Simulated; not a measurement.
# Stack of 1T-PtSe2 under alpha-Al2Se3 ferroelectric layer, shifted by a third of the diagonal in a perpendicular field, part 2 of 2

Wanted: the out-of-plane response of the stack of 1T-PtSe2 under alpha-Al2Se3 ferroelectric layer, shifted by a third of the diagonal. A positive field points along +c.

Plane-wave DFT, PBE-D3(BJ), built-in PAW.

So far. Step 2 (Relaxation): The lattice constant a goes from 3.770 to 3.726 Å.

### 3. Single point, field 0, start network

A sawtooth potential applies the field, turning back in the middle of the vacuum. With the dipole correction the typed value is the field outside the slab. The induced dipole is small, so the SCF threshold is tight.

The cell differs from the one that the last finished run ended in (c 54.980 → 30.573 Å).

input.yaml reads:

```yaml
crystal:
  lattice:
    - [3.7257915088, 0.0, 0.0]
    - [-1.8628957544, 3.2266300958, 0.0]
    - [0.0, 0.0, 30.5734531285]
  atoms:
    - { symbol: Se, position: [0.6666666667, 0.3333333333, 0.2943730289] }
    - { symbol: Pt, position: [0.0, 0.0, 0.3373434336] }
    - { symbol: Se, position: [0.3333333333, 0.6666666667, 0.3802199723] }
    - { symbol: Se, position: [0.3333333333, 0.6666666667, 0.5005682485] }
    - { symbol: Al, position: [0.6666666667, 0.3333333333, 0.5381573657] }
    - { symbol: Se, position: [0.6666666667, 0.3333333333, 0.6137439035] }
    - { symbol: Al, position: [0.0, 0.0, 0.6651644131] }
    - { symbol: Se, position: [0.3333333333, 0.6666666667, 0.7056269711] }
kpoints:
  mp_grid: { grid: [12, 12, 1] }
  band_path:
    path: [[0, 0, 0], [0.5, 0, 0], [0.33333333, 0.33333333, 0], [0, 0, 0]]
    npoints: 16
hamiltonian:
  xc: pbe
  dispersion: d3bj
scf:
  occupations: { method: fermi_dirac, width: 0.02585 }
  convergence: { dr2_threshold: 1.0e-10 }
efield:
  axis: 3
  dipole_correction: true
  ramp_position: 0.97
  ramp_width: 0.06
  amplitude: 0
output:
  dos: { projected: true, e_range: [-6, 5] }
  write_potential: true
  write_density: true
  volumetric_format: npy
  elf: true
```

Started as:

```
> dft run input.yaml --threads 4 --pin off --max-ram 6144MiB --backend cpu --events-out ev --progress --plain --runs-dir out
```

Numbers of over 12 decimals in the logs are rounded to 6 here.

Log:

```text
[...]
Crystal: 8 atoms, lattice volume = 367.546 Å³
Basis set: ecut = 420 eV, 7219 PW (Γ)
Bands: 63, of which v1, the nominal top of the filled ones, is band 52 counted from 1 (51 counted from 0)
Symmetry: 6 space group operations
[...]
k-points: 19 of 144 (time reversal used)
[...]
SCF iter   1: F=—  HF=-40951.131769 eV  |F-HF|=—  |Δ(HF+E_count)|=         —  Δρ=2.06e-3  dr2=2.98e-1  ethr=1.77e-3  p=-0.018 e·Å  D=-8.89e-3 V/Å  ΔV_dip=0.27 eV  dr2_dipole=1.13e-1  V_vac-E_F(+/−)=5.24/4.97 eV  ⟨swp⟩=8.9  Hψ=5190  notcnv=0  defer=10
efield: sawtooth ramp at fractional position 0.9700 (set: `efield.ramp_position`, or a place that a band, a saddle search or an elastic batch's reference lends), width 0.0600; the density the first Hamiltonian is built on has a dipole p = -0.018 e·Å; the dipole correction subtracts the counter field D = -8.89e-3 V/Å, which shifts the + side's vacuum level by +0.27 eV against the − side's; the planar-averaged density in the ramp window peaks in size at 1.4e-5 e/Å³
[...]
SCF iter   2: F=—  HF=-40951.109912 eV  |F-HF|=—  |Δ(HF+E_count)|=   2.19e-2  Δρ=2.53e-3  dr2=2.37e-1  ethr=2.87e-4  p=-0.138 e·Å  D=-6.78e-2 V/Å  ΔV_dip=2.07 eV  dr2_dipole=7.82e-2  V_vac-E_F(+/−)=6.43/4.36 eV  ⟨swp⟩=2.7  Hψ=1585  notcnv=0  defer=115
[...]
SCF iter  12: F=-40951.085630 eV  HF=-40951.085630 eV  |F-HF|=1.38e-10  |Δ(HF+E_count)|=  1.60e-10  Δρ=1.17e-7  dr2=4.40e-11  ethr=1.00e-12  p=-0.109 e·Å  D=-5.35e-2 V/Å  ΔV_dip=1.64 eV  dr2_dipole=9.17e-14  V_vac-E_F(+/−)=6.15/4.51 eV  ⟨swp⟩=14.5  Hψ=4238  notcnv=0
SCF 1 converged in 12 iterations: F = -40951.085630 eV  dr2 = 4.40e-11
[...]
NSCF: frozen V_eff on 49 k-points
efield: sawtooth ramp at fractional position 0.9700 (kept from the solve that this one continues, or follows in the run), width 0.0600; the density the first Hamiltonian is built on has a dipole p = -0.109 e·Å; the dipole correction subtracts the counter field D = -5.35e-2 V/Å, which shifts the + side's vacuum level by +1.64 eV against the − side's; the planar-averaged density in the ramp window peaks in size at 1.3e-5 e/Å³
WARN: The output density's exchange-correlation potential varies sharply where the density is thin. Do not read a vacuum level from v_tot or v_xc, or from such a field of the output density. On a cell that repeats whose density bears no net charge and no dipole along the vacuum's axis use v_es (v_loc + v_h of the components); under efield.dipole_correction with no amplitude use v_es + v_field, which holds any externa [...]
SCF converged after 12 iterations
Free energy (F): -40951.085630 eV
[...]
Internal energy: -40951.085624 eV  (E = F + TS)
E sigma→0 (E₀):  -40951.085627 eV
Entropy (-TS):   -0.000006 eV (-0.001 meV/atom)
Fermi energy:    1.669918 eV
Dipole field:    D = -0.053490 V/Å  (p = -0.108649 e·Å, saw-weighted, corrected)
Work function:   Φ+ = 6.1459 eV   Φ− = 4.5106 eV
Levels:          The Fermi level and band energies are counted from a zero that moves with the ramp; work functions are not
[...]
--- Band table (eV; the first three rows and the last of 19) ---
  k-point 0: bands = [... 48 lower, 0.9453, 0.9453, 1.3923, 1.3923, 3.3459, 3.4486, 3.4486, 4.5876, ... 7 higher]
  k-point 1: bands = [... 48 lower, 0.5824, 0.7488, 1.0392, 1.4337, 2.9543, 3.3357, 3.7750, 4.9467, ... 7 higher]
  k-point 2: bands = [... 48 lower, 0.4016, 0.4413, 0.5903, 1.4030, 2.1375, 3.1319, 4.2124, 4.9199, ... 7 higher]
  k-point 18: bands = [... 48 lower, -0.6280, -0.4821, -0.4201, 0.9460, 2.2591, 2.2977, 3.4630, 4.5765, ... 7 higher]
```

Run time: 63 s. Hardware: 4 threads of Intel Xeon at 2.50GHz (Skylake/Cascade Lake), shared host; peak memory 1.3 GiB.

This step gave:

| Quantity | Value |
| --- | --- |
| dipole along the normal | -0.1086 e·Å |
| gap along the path | 0.4436 eV |
| smallest direct gap along the path | 0.5520 eV |
| step between the vacuum levels | 1.635 eV |
| ionisation energy, upper face | 6.379 eV |
| electron affinity, upper face | 5.936 eV |
| ionisation energy, lower face | 4.744 eV |
| gap, the smaller of path and mesh | 0.4436 eV |

Running mean over a fixed 2.7 Å (it still follows the layers) of the planar mean; the ramp of the sawtooth is left out. The electron's electrostatic potential energy less the Fermi level by z:

z (Å), electron's electrostatic potential energy less the Fermi level (eV) and a bar from the least value:
```
        4       4.51 ###########################
        5       4.51 ###########################
        6       4.46 ###########################
        7       3.69 #########################
        8       0.69 ###################
        9      -4.71 ########
       10      -8.54 
       11      -7.91 #
       12      -2.44 ############
       13       1.52 #####################
       14       1.23 ####################
       15      -2.51 ############
       16      -4.44 ########
       17      -2.67 ############
       18      -1.36 ###############
       19      -2.07 #############
       20      -3.45 ##########
       21      -2.97 ###########
       22      -0.04 #################
       23       3.76 #########################
       24       5.92 ##############################
       25       6.13 ##############################
       26       6.15 ##############################
       27       6.15 ##############################
```

The density of states has structure finer than the step of the table below, so its rows give means over 0.25 eV, whole bins alone (the curve runs from -6 to 2.19 eV). Peaks (eV: height): -4.760: 8.42, -4.590: 10.5, -3.410: 15.3, -3.160: 9.38, -2.420: 9.25, -1.200: 15.5, -0.840: 11.1.

The density of states by energy, zero at the Fermi level of the run, which the smearing sets inside the gap; means over each step:

| energy (eV) | density of states (states/eV a cell) |
| --- | --- |
| -5.75 | 6.63 |
| -5.50 | 3.62 |
| -5.25 | 2.93 |
| -5.00 | 4.72 |
| -4.75 | 6.63 |
| -4.50 | 7.51 |
| -4.25 | 5.79 |
| -4.00 | 5.00 |
| -3.75 | 4.24 |
| -3.50 | 7.82 |
| -3.25 | 7.01 |
| -3.00 | 5.11 |
| -2.75 | 5.07 |
| -2.50 | 5.74 |
| -2.25 | 5.43 |
| -2.00 | 5.11 |
| -1.75 | 5.06 |
| -1.50 | 5.48 |
| -1.25 | 7.75 |
| -1.00 | 2.74 |
| -0.75 | 5.84 |
| -0.50 | 1.58 |
| -0.25 | 0.892 |
| 0.00 | 0 |
| 0.25 | 0.583 |
| 0.50 | 4.06 |
| 0.75 | 2.16 |
| 1.00 | 4.29 |
| 1.25 | 3.36 |
| 1.50 | 1.75 |
| 1.75 | 1.69 |
| 2.00 | 2.59 |

Projected DOS per atom over height of the atomic layer and energy from the Fermi level. Layers: Se Pt Se Se Al Se Al Se from below.

Ten even steps from '_' (0.00 states/eV) to '@' (2.87 states/eV), each cell a mean:
```
______..--__..__
________..______
------__________
------__________
------__________
________________
______________..
__________--__++
__________==__%%
++..==____--__**
--::--____::__--
------____--..--
--------__--..::
..::..==__--..::
::@@::++........
..@@..++....__..
__--__++..::....
..**..==..--....
--%%--::..--....
..==::..________
..--::____......
==@@==____::::..
```
Columns: height of the atomic layer (Å) from 9 to 21.6 (not evenly spaced); rows upwards: energy from the Fermi level (eV) from -5.96 to 2.14.

The electronic bands at the labelled points (eV, zero at the Fermi level of the run, which the smearing sets inside the gap):

| point | band 49 | band 50 | band 51 | band 52 | band 53 | band 54 | band 55 | band 56 |
| --- | --- | --- | --- | --- | --- | --- | --- | --- |
| Γ | -0.72 | -0.72 | -0.28 | -0.28 | 1.68 | 1.78 | 1.78 | 2.92 |
| halfway | -1.55 | -1.38 | -1.15 | -0.40 | 0.23 | 1.37 | 2.18 | 2.89 |
| M | -2.46 | -2.24 | -1.18 | -0.72 | 1.16 | 1.42 | 1.52 | 1.88 |
| halfway | -2.34 | -2.13 | -1.72 | -0.82 | 0.75 | 1.05 | 1.89 | 2.63 |
| K | -2.30 | -2.15 | -2.09 | -0.72 | 0.59 | 0.63 | 1.79 | 2.91 |
| halfway | -1.55 | -1.25 | -1.13 | -0.92 | 0.58 | 0.67 | 2.86 | 3.18 |
| Γ | -0.72 | -0.72 | -0.28 | -0.28 | 1.68 | 1.78 | 1.78 | 2.92 |

Valence density in the ca plane at fractional y = 0.333, with atoms of Se and Al within 0.2 Å of it. It is the smooth field of the valence electrons, not physical close to the nuclei.

Ten steps, logarithmic in the rise over the least value, from '0' (0 e/Å³) to '9' (27 e/Å³), each cell a mean:
```
01222211111000000000111110011222110011000000
12455211000000000000011001122464210000000000
13798421000000000000000000124897310000000000
13798421000000000000000000124898310000000000
12565311000000000000011001123565210000000000
01222211110000000000111110111232110001000000
00111111111100000001111100000111111111110000
00001122222110000001111100000000001122210000
00001122222110000001111100000000001122210000
00011112111110000001111100000111101111110000
```
Columns run along c (16.0 Å, from fractional 0.26 to 0.78 of the cell), rows up along a (3.7 Å). Atoms in or near the plane, at fractional coordinates: Se at (0.29, 0.67), Al at (0.54, 0.67), Se at (0.61, 0.67).

ELF in the ca plane at fractional y = 0.333, with atoms of Se and Al within 0.2 Å of it. It is the smooth field of the valence electrons, not physical close to the nuclei.

Ten even steps from '0' (0.00) to '9' (0.88), each cell a mean:
```
00000000000000135788876322333320001346787435
00000000000001368998777521111000000013552138
00000000000002479997347620000000000001210129
00000000000002479997237620000000000001210129
00000000000001368998677521111000000013442138
00000000000000136788886422233320001245776435
00000000000000012345554323566542002567787522
00000000000000000001223334677763004777776410
00000000000000000001123334677763004777776410
00000000000000001244543323566652003577787522
```
Columns run along c (16.0 Å, from fractional 0.05 to 0.58 of the cell), rows up along a (3.7 Å). Atoms in or near the plane, at fractional coordinates: Se at (0.29, 0.67), Al at (0.54, 0.67).

Electrostatic potential energy in the ca plane at fractional y = 0.333, with atoms of Se and Al within 0.2 Å of it. With pseudopotentials it is smooth inside the atoms' cores, unlike the true potential.

Ten even steps from '0' (-18 eV) to '9' (7 eV), each cell a mean:
```
87423677888889999988775335787434677888899999
73010168888899999998751001462010278899999999
60243058899999999998730341240343068899999999
60243058899999999998730441240353068999999999
72010168888899999998751111461010278899999999
86323578888889999988764324676323678888899999
98877766777788999987766667888877777777789999
99988755565678999987557788899998766666678999
99988754565678999987557788899998766666678999
98877766677788999987767777888888876777789999
```
Columns run along c (16.0 Å, from fractional 0.26 to 0.78 of the cell; values clipped at the 3rd and 97th percentile), rows up along a (3.7 Å). Atoms in or near the plane, at fractional coordinates: Se at (0.29, 0.67), Al at (0.54, 0.67), Se at (0.61, 0.67).

The gap is 0.44 eV, with the valence edge 6.38 eV and the conduction edge 5.94 eV under the upper vacuum level. Spin-orbit coupling, left out in this run, matters for the bands of elements this heavy.

### 4. Single point, field 0.1 V/Å

input.yaml, as its differences from that of step 3:

```diff
@@ -28,7 +28,6 @@
   dipole_correction: true
-  ramp_position: 0.97
-  ramp_width: 0.06
-  amplitude: 0
+  ramp_position: 0.964
+  ramp_width: 0.072
+  amplitude: 0.1
 output:
-  dos: { projected: true, e_range: [-6, 5] }
   write_potential: true
@@ -36,2 +35 @@
   volumetric_format: npy
-  elf: true
```

Log:

```text
[...]
Crystal: 8 atoms, lattice volume = 367.546 Å³
Basis set: ecut = 420 eV, 7219 PW (Γ)
Bands: 63, of which v1, the nominal top of the filled ones, is band 52 counted from 1 (51 counted from 0)
Symmetry: 6 space group operations
[...]
k-points: 19 of 144 (time reversal used)
[...]
k-point 0: bands = [... 48 lower, 1.0054, 1.0054, 1.4662, 1.4662, 3.3659, 3.3659, 3.3773, 4.6437, ... 7 higher]
  k-point 1: bands = [... 48 lower, 0.6369, 0.8115, 1.1100, 1.5049, 2.8715, 3.2530, 3.8067, 4.9992, ... 7 higher]
  k-point 2: bands = [... 48 lower, 0.4352, 0.4392, 0.6457, 1.4724, 2.0545, 3.0491, 4.2453, 4.9710, ... 7 higher]
  k-point 18: bands = [... 48 lower, -0.5781, -0.5495, -0.4897, 1.0198, 2.1783, 2.2141, 3.5103, 4.6149, ... 7 higher]
[key lines of the parts left out:]
SCF converged after 18 iterations
Free energy (F): -40951.079162 eV
Fermi energy:    1.664198 eV
Dipole field:    D = -0.010098 V/Å  (p = -0.020511 e·Å, saw-weighted, corrected)
```

Elapsed: 68 s, on 4 threads; peak memory 1.1 GiB; 3.7 min of CPU time.

The dipole is -0.0205 e·Å, 0.0881 e·Å from its value without field, and the gap 0.290 eV.

### 5. Single point, field -0.1 V/Å

input.yaml, as its differences from that of step 4:

```diff
@@ -30,3 +30,3 @@
   ramp_width: 0.072
-  amplitude: 0.1
+  amplitude: -0.1
 output:
```

Log:

```text
[...]
Crystal: 8 atoms, lattice volume = 367.546 Å³
Basis set: ecut = 420 eV, 7219 PW (Γ)
Bands: 63, of which v1, the nominal top of the filled ones, is band 52 counted from 1 (51 counted from 0)
Symmetry: 6 space group operations
[...]
k-points: 19 of 144 (time reversal used)
[...]
k-point 0: bands = [... 48 lower, 0.8800, 0.8800, 1.3130, 1.3130, 3.3112, 3.5356, 3.5356, 4.5238, ... 7 higher]
  k-point 1: bands = [... 48 lower, 0.5709, 0.6808, 0.9636, 1.3572, 3.0413, 3.4227, 3.7399, 4.8852, ... 7 higher]
  k-point 2: bands = [... 48 lower, 0.4254, 0.4875, 0.5724, 1.3285, 2.2246, 3.2189, 4.1763, 4.8636, ... 7 higher]
  k-point 18: bands = [... 48 lower, -0.7006, -0.3925, -0.3450, 0.8672, 2.3439, 2.3857, 3.4115, 4.5346, ... 7 higher]
[key lines of the parts left out:]
SCF converged after 18 iterations
Free energy (F): -40951.100870 eV
Fermi energy:    1.675077 eV
Dipole field:    D = -0.096533 V/Å  (p = -0.196076 e·Å, saw-weighted, corrected)
```

Run time: 67 s. Hardware: 4 threads; peak memory 1.1 GiB.

The dipole is -0.196 e·Å, -0.0874 e·Å from its value without field, and the gap 0.606 eV.

### 6. Response, atoms held

This step: plane-wave DFT, PBE-D3(BJ), built-in PAW; response to a field along the normal, atoms held.

The dipoles give the slope, and the difference of two potentials shows where the field is screened.

Numbers from this step:

| Quantity | Value |
| --- | --- |
| equivalent conductor thickness p/(ε₀AE) | 13.21 Å |
| distance between the outer atoms | 12.57 Å |

Dipole of the cell against applied field:

| applied field (V/Å) | dipole of the cell (e·Å) |
| --- | --- |
| -0.1000 | -0.196 |
| 0.0000 | -0.109 |
| 0.1000 | -0.0205 |

Local field over the applied field, running mean. From the potentials at -0.1 and 0.1 V/Å; running mean over 2.8 Å. Local field over applied field against z:

z (Å), local field over applied field and a bar:
```
        5      0.993 ##############################
        6      0.950 #############################
        7      0.770 #######################
        8      0.459 #############
        9      0.161 ####
       10      0.025 
       11      0.042 #
       12      0.201 #####
       13      0.364 ##########
       14      0.352 ##########
       15      0.188 #####
       16      0.111 ###
       17      0.101 ##
       18      0.080 ##
       19      0.064 #
       20      0.063 #
       21      0.110 ###
       22      0.284 ########
       23      0.607 ##################
       24      0.883 ##########################
       25      0.983 ##############################
       26      0.998 ##############################
```

The induced electron density oscillates, so the rows of the table below give means over windows of 3.11 Å about each position, cut where the curve ends. Its maxima inside the range that stand out by 2 % of the span (Å: e/Å³ per V/Å): 7.9: 0.00334, 10.8: 1.4e-4, 14.3: 0.00269, 17.4: 0.00142, 18.5: 4.7e-4, 20.5: 0.00154. Its minima: 9.9: -1.2e-4, 12.6: -0.00260, 16.4: -0.00177, 18.3: 2.3e-4, 19.5: -0.00166, 22.6: -0.00359.

Electrons, planar mean, per unit field. Table of induced electron density by z; means over each step:

z (Å), induced electron density (e/Å³ per V/Å) and a bar from the least value:
```
     5.66    0.00032 ################
     8.77    0.00145 ##############################
    11.88   -0.00101 
    14.99    0.00072 #####################
    18.10    0.00006 #############
    21.21   -0.00077 ###
    24.32   -0.00077 ###
```

The smaller of the gaps on the path and on the k-mesh, counted as 0 under 0.03 eV. Gap against applied field:

| applied field (V/Å) | gap (eV) |
| --- | --- |
| -0.1000 | 0.606 |
| 0.0000 | 0.444 |
| 0.1000 | 0.29 |

By hand: between -0.1 and 0.1 V/Å the dipole changes by 0.1756 e·Å, a slope of 0.8778 e·Å²/V. A perfect conductor of thickness t has p = ε₀AEt, so t = 180.95 × 0.8778 / 12.022 = 13.21 Å (e/ε₀ = 180.95 V·Å, A in Å²).

The induced dipole is that of a conductor 13.21 Å thick.

### 7. Summary of results

* gap without field: 0.444 eV
* ionisation energy, upper face: 6.38 eV
* electron affinity, upper face: 5.94 eV
* step between the vacuum levels: 1.64 eV
* equivalent conductor thickness, atoms held: 13.2 Å

The induced dipole equals that of a perfect conductor 13.21 Å thick, while the outer atoms lie 12.57 Å apart; an out-of-plane ε follows only once a thickness t is chosen, by 1 − 1/ε = 13.21 Å / t. The two faces differ: the vacuum level above lies 1.64 eV higher than the one below. The gap goes from 0.44 eV to 0.61 eV at -0.1 V/Å. With the field reversed the gap is 0.29 eV at 0.1 V/Å. Semilocal functionals give gaps that are too small, and excitons are not included. Spin-orbit coupling is left out, which matters for the bands of elements this heavy.

[Logs are printed without paths, hosts, clocks, repeated set-up lines and the standing remarks that a program may print on its own settings, such as how far it seeks lower states.]

[Hosts, paths, dates, database ids (printed as entryN), source tags and the programs' standing remarks are cut or masked in the printed files.]

[Maps of the electrostatic potential energy from the program leave out the sawtooth potential of an applied field or a dipole correction, so their vacuum need not be flat; planar profiles and work functions include it.]

[The density of states shown here was stored with 400 of the rows of the run's finer table, so its peaks can read low, often by over a quarter, or be missed, and its means over a window can be off by a tenth or more.]
